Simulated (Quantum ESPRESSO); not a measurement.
# Dipole at the next field: 1T-TaSSe, 1 layer

Method. Quantum ESPRESSO 7.5, PBE, GBRV ultrasoft; sawtooth field along the normal with dipole correction, ions clamped, threshold 1e-9 Ry; cell area 10.264 Å².

| field (V/Å) | dipole (e Å a cell) |
| --- | --- |
| 0 | −0.02315 |
| 0.1 | 0.00647 |
| 0.2 | 0.03600 |

One more run was made and is withheld. What is the dipole at −0.2 V/Å, and what electrostatic thickness 4πα/A follows from the rows?

**Worked estimate.** The slope is (0.03600 − (−0.02315))/0.2 = 0.2957 e Å²/V, so 4πα/A = 180.95 × 0.2957/10.264 = 5.21 Å. Linear response gives p = −0.02315 + 0.2957 × (−0.2) = −0.08230 e Å; a parabola through the three rows gives −0.08266.

**Check.** p = −0.08222 e Å. The line misses by 0.1 % of the induced dipole and the parabola by 0.7 %. The response is linear over this range.

**Limits.** Electrons alone respond; local and semilocal functionals tend to overscreen.

Wall times in the study that this comes from, which may hold more runs than are used here (Quantum ESPRESSO's pw.x, SCF, PBE, TaSeS, 3 atoms, k-mesh 12×12×1, cutoff 40 Ry): 4 runs, 61 to 66 s each, on 4 MPI ranks of Arm Neoverse V1, shared host.
